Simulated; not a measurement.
# Au(100) / 3.5 Å vacuum / Cr(100) under bias, part 2 of 2

Wanted: I(V), the biased transmission and the potential profile of Au(100) / 3.5 Å vacuum / Cr(100).

unnamed code; plane-wave DFT, PBE, PAW files; density and current solved under bias between two reservoirs (Landauer), atoms on ideal sites; PAW set soft_1.

So far. Step 2 (Current against voltage): The biased cycles converged, and the potential of a lead differs from one period to the next by at most 154 meV, more than the few hundredths of an eV wanted.

### 4. The same junction, with changed settings

A repeat with a deliberate mistake in the input, to see how the program answers it.

This step: plane-wave DFT, PBE, PAW files; density and current solved under bias between two reservoirs (Landauer), atoms on ideal sites; changed: output.current_voltage.bias = [-4.0], scf.max_iter = 75; PAW set soft_1.

Input file input.yaml:

```yaml
crystal:
  lattice:
    - [2.8837582304, 0.0, 0.0]
    - [0.0, 2.8837582304, 0.0]
    - [0.0, 0.0, 63.0038434813]
  atoms:
    - { symbol: Au, position: [0.0, 0.0, 0.1111043329] }
    - { symbol: Au, position: [0.5, 0.5, 0.1434694219] }
    - { symbol: Au, position: [0.0, 0.0, 0.1758345108] }
    - { symbol: Au, position: [0.5, 0.5, 0.2081995998] }
    - { symbol: Au, position: [0.0, 0.0, 0.2405646888] }
    - { symbol: Au, position: [0.5, 0.5, 0.2729297778] }
    - { symbol: Au, position: [0.0, 0.0, 0.3052948667] }
    - { symbol: Au, position: [0.5, 0.5, 0.3376599557] }
    - { symbol: Au, position: [0.0, 0.0, 0.3700250447] }
    - { symbol: Au, position: [0.5, 0.5, 0.4023901337] }
    - { symbol: Au, position: [0.0, 0.0, 0.4347552226] }
    - { symbol: Au, position: [0.5, 0.5, 0.4671203116] }
    - { symbol: Cr, position: [0.5, 0.5, 0.5226724781] }
    - { symbol: Cr, position: [0.0, 0.0, 0.5455614274] }
    - { symbol: Cr, position: [0.5, 0.5, 0.5684503767] }
    - { symbol: Cr, position: [0.0, 0.0, 0.591339326] }
    - { symbol: Cr, position: [0.5, 0.5, 0.6142282753] }
    - { symbol: Cr, position: [0.0, 0.0, 0.6371172246] }
    - { symbol: Cr, position: [0.5, 0.5, 0.660006174] }
    - { symbol: Cr, position: [0.0, 0.0, 0.6828951233] }
    - { symbol: Cr, position: [0.5, 0.5, 0.7057840726] }
    - { symbol: Cr, position: [0.0, 0.0, 0.7286730219] }
    - { symbol: Cr, position: [0.5, 0.5, 0.7515619712] }
    - { symbol: Cr, position: [0.0, 0.0, 0.7744509205] }
    - { symbol: Cr, position: [0.5, 0.5, 0.7973398698] }
    - { symbol: Cr, position: [0.0, 0.0, 0.8202288192] }
    - { symbol: Cr, position: [0.5, 0.5, 0.8431177685] }
    - { symbol: Cr, position: [0.0, 0.0, 0.8660067178] }
    - { symbol: Cr, position: [0.5, 0.5, 0.8888956671] }
kpoints:
  mp_grid: { grid: [7, 7, 1] }
hamiltonian:
  xc: pbe
  pseudopotentials: { kind: paw, paw: { folder: soft_1 } }
scf:
  occupations: { method: fermi_dirac, width: 0.1 }
  max_iter: 75
output:
  current_voltage:
    leads: [[5, 7], [19, 21]]
    bias: [-4.0]
    kmesh: [14, 14]
    de: 0.036
    electrode_ends: [11, 12]
  write_potential: true
  write_density: true
  volumetric_format: npy
```

The run is started by

```sh
$ dft run input.yaml --threads 4 --pin off --max-ram 15360MiB --backend cpu --events-out ev --progress --plain --runs-dir out
```

Numbers of over 12 decimals in the logs are rounded to 6 here.

Output:

```text
Engine: dft, aarch64-unknown-linux-gnu
Pseudopotentials: kind: paw
Pseudopotential: Au, paw, valence charge 19, recommended cutoff 420 eV (normal), soft_1/Au.paw
Pseudopotential: Cr, paw, valence charge 14, recommended cutoff 420 eV (normal), soft_1/Cr.paw
Functional definition: PBE
  parameter kappa = 0.804
  parameter beta = 0.066725
  exchange = pbe_x(kappa = kappa, mu = beta*pi^2/3)
  correlation = pbe_c(beta = beta)
Crystal: 29 atoms, lattice volume = 523.944 Å³
Basis set: ecut = 420 eV, 10191 PW (Γ)
Bands: 280, of which v1, the nominal top of the filled ones, is band 233 counted from 1 (232 counted from 0)
Symmetry: 8 space group operations
Space group: P4mm (ITA 99), of the structure as read, at distance tolerance 8.1e-5 Å
k-points: 10 of 49
Non-local potential: Au, projectors of the file, l = 0: 3, l = 1: 2, l = 2: 2, l = 3: 1
Non-local potential: Cr, projectors of the file, l = 0: 3, l = 1: 2, l = 2: 3, l = 3: 1
PAW form: soft (Blöchl's): semilocal exchange-correlation on the pseudo side does not see the compensation charge
PAW one-centre angular grid: Au, 590 points (default); XC on 64 Gauss nodes
PAW one-centre angular grid: Cr, 590 points (default); XC on 64 Gauss nodes
Initial density: superposition of atomic densities (neutral atoms: chi_scale 0, normalization atom)
Initial wavefunctions: pseudopotential atomic-orbital guess
Functional: x = pbe(κ = 0.804, μ = 0.219515), c = pbe(β = 0.066725)
SCF iter   1: F=—  HF=-215274.156259 eV  |F-HF|=—  |Δ(HF+E_count)|=         —  Δρ=1.52e-1  dr2=1.01e4  ethr=3.10e-3  ⟨swp⟩=6.6  Hψ=10018  notcnv=0  defer=1
preconditioner: auto → LDOS  [metal: Δε(μ)=0.020 eV  Ē_g=4.405 eV  σ=0.100 eV  W_gap=0.05  n_scr=176 (ndim 8)  ℏωp=24.8 eV  f_vac=0.190  D(μ)=45.24/eV (n_scr^D=542)  β→1.0]
SCF iter   2: F=—  HF=-215310.901830 eV  |F-HF|=—  |Δ(HF+E_count)|=    3.67e1  Δρ=3.08e-1  dr2=3.03e3  ethr=3.10e-3  ⟨swp⟩=4.2  Hψ=7788  notcnv=0  defer=11
SCF iter   3: F=—  HF=-215241.767966 eV  |F-HF|=—  |Δ(HF+E_count)|=    6.91e1  Δρ=1.21e-1  dr2=1.56e3  ethr=3.10e-3  ⟨swp⟩=3.1  Hψ=7119  notcnv=0  defer=20
SCF iter   4: F=—  HF=-215234.855519 eV  |F-HF|=—  |Δ(HF+E_count)|=    6.91e0  Δρ=6.42e-2  dr2=7.44e2  ethr=3.10e-3  ⟨swp⟩=2.6  Hψ=4474  notcnv=0  defer=19
SCF iter   5: F=—  HF=-215232.183168 eV  |F-HF|=—  |Δ(HF+E_count)|=    2.67e0  Δρ=2.91e-2  dr2=2.27e2  ethr=3.10e-3  ⟨swp⟩=3.1  Hψ=4483  notcnv=0  defer=14
SCF iter   6: F=—  HF=-215231.655372 eV  |F-HF|=—  |Δ(HF+E_count)|=   5.28e-1  Δρ=1.82e-2  dr2=7.17e1  ethr=3.10e-3  ⟨swp⟩=2.6  Hψ=3644  notcnv=0  defer=12
SCF iter   7: F=—  HF=-215231.587479 eV  |F-HF|=—  |Δ(HF+E_count)|=   6.79e-2  Δρ=1.24e-2  dr2=8.24e0  ethr=3.10e-3  ⟨swp⟩=2.8  Hψ=3698  notcnv=0  defer=9
SCF iter   8: F=—  HF=-215231.500641 eV  |F-HF|=—  |Δ(HF+E_count)|=   8.68e-2  Δρ=5.29e-3  dr2=4.84e-1  ethr=1.77e-3  ⟨swp⟩=2.5  Hψ=4145  notcnv=0  defer=7
SCF iter   9: F=—  HF=-215231.497836 eV  |F-HF|=—  |Δ(HF+E_count)|=   2.80e-3  Δρ=3.26e-3  dr2=1.96e-1  ethr=1.04e-4  ⟨swp⟩=2.0  Hψ=4158  notcnv=0  defer=7
[...]
SCF iter  15: F=—  HF=-215231.501790 eV  |F-HF|=—  |Δ(HF+E_count)|=   6.54e-5  Δρ=4.48e-5  dr2=1.80e-5  ethr=7.89e-9  ⟨swp⟩=2.1  Hψ=3688  notcnv=0  defer=7
SCF iter  16: F=—  HF=-215231.501789 eV  |F-HF|=—  |Δ(HF+E_count)|=   5.75e-7  Δρ=9.49e-6  dr2=2.73e-6  ethr=3.87e-9  ⟨swp⟩=2.0  Hψ=3584  notcnv=0  defer=7
SCF iter  17: F=—  HF=-215231.501790 eV  |F-HF|=—  |Δ(HF+E_count)|=   2.79e-7  Δρ=1.14e-5  dr2=1.12e-6  ethr=5.86e-10  ⟨swp⟩=2.2  Hψ=3922  notcnv=0  defer=7
SCF iter  18: F=—  HF=-215231.501790 eV  |F-HF|=—  |Δ(HF+E_count)|=   4.32e-8  Δρ=4.82e-6  dr2=1.66e-7  ethr=2.40e-10  ⟨swp⟩=2.1  Hψ=3581  notcnv=0  defer=7
SCF iter  19: F=-215231.501790 eV  HF=-215231.501790 eV  |F-HF|=4.18e-8  |Δ(HF+E_count)|=   2.17e-8  Δρ=2.59e-6  dr2=5.07e-8  ethr=2.15e-11  ⟨swp⟩=6.6  Hψ=7350  notcnv=0
SCF 1 converged in 19 iterations: F = -215231.501790 eV  dr2 = 5.07e-8
[...]
bias +0 V, iteration  1: dr2 3.68e-1 eV, mean Fermi level 14.2724 eV
bias +0 V, iteration  2: dr2 1.20e-2 eV, mean Fermi level 14.2779 eV
bias +0 V, iteration  3: dr2 1.18e-3 eV, mean Fermi level 14.2784 eV
bias +0 V, iteration  4: dr2 2.50e-4 eV, mean Fermi level 14.2797 eV
bias +0 V, iteration  5: dr2 1.73e-5 eV, mean Fermi level 14.2800 eV
bias +0 V, iteration  6: dr2 3.86e-6 eV, mean Fermi level 14.2802 eV
bias +0 V, iteration  7: dr2 2.42e-7 eV, mean Fermi level 14.2804 eV
bias +0 V, iteration  8: dr2 6.95e-8 eV, mean Fermi level 14.2804 eV
[...]
bias -4 V, iteration 18: dr2 1.63e-5 eV, mean Fermi level 14.1817 eV
bias -4 V, iteration 19: dr2 4.50e-6 eV, mean Fermi level 14.1817 eV
bias -4 V, iteration 20: dr2 5.26e-7 eV, mean Fermi level 14.1817 eV
bias -4 V, iteration 21: dr2 9.46e-8 eV, mean Fermi level 14.1817 eV
transmission: 105 of 1044 steps passed
transmission: 213 of 1044 steps passed
[...]
transmission: 122 of 1152 steps passed
```

It took 10 min on 4 threads of Arm Neoverse V2, shared host; peak memory 4 GiB.

The run was cut off at the time limit after its SCF loop had closed; no result of it is taken.

The fault put into the input: a first step of several volts (output.current_voltage.bias = [-4.0]).

### 5. Results

* conductance at 0 V: 1.5e14 S/m²
* current density at -0.6 V: -1.00e14 A/m²
* current density at -0.3 V: -4.84e13 A/m²
* current density at 0.3 V: 4.99e13 A/m²
* current density at 0.6 V: 1.09e14 A/m²
* voltage drop at 0.6 V: 0.461 V

The junction passes 1.1e14 A/m² at 0.6 V and has a conductance of 1.5e14 S/m² at 0 V. With 0.16 G0 per surface cell the junction lies between tunnelling and contact. 76.8 % of the bias falls between the cuts in the two leads at 0.6 V, the rest at the reservoirs. From 0.3 to 0.6 V in size, I/V changes by a factor of 1.1 on the positive branch (near linear) and 1.0 on the negative one (near linear). The leads' potential fails to repeat by up to 154 meV, more than the few hundredths of an eV wanted. On every other k-point the current differs by up to 34 % (at 0.3 V), so the mesh isn't converged. Spin-orbit coupling is left out, which matters for Au. The runs have no spin polarisation, although Cr can order magnetically, which would change the channels.

[Logs are printed without paths, hosts, clocks, repeated set-up lines and the standing remarks that a program may print on its own settings, such as how far it seeks lower states.]

[Hosts, paths, dates, database ids (printed as entryN), source tags and the programs' standing remarks are cut or masked in the printed files.]
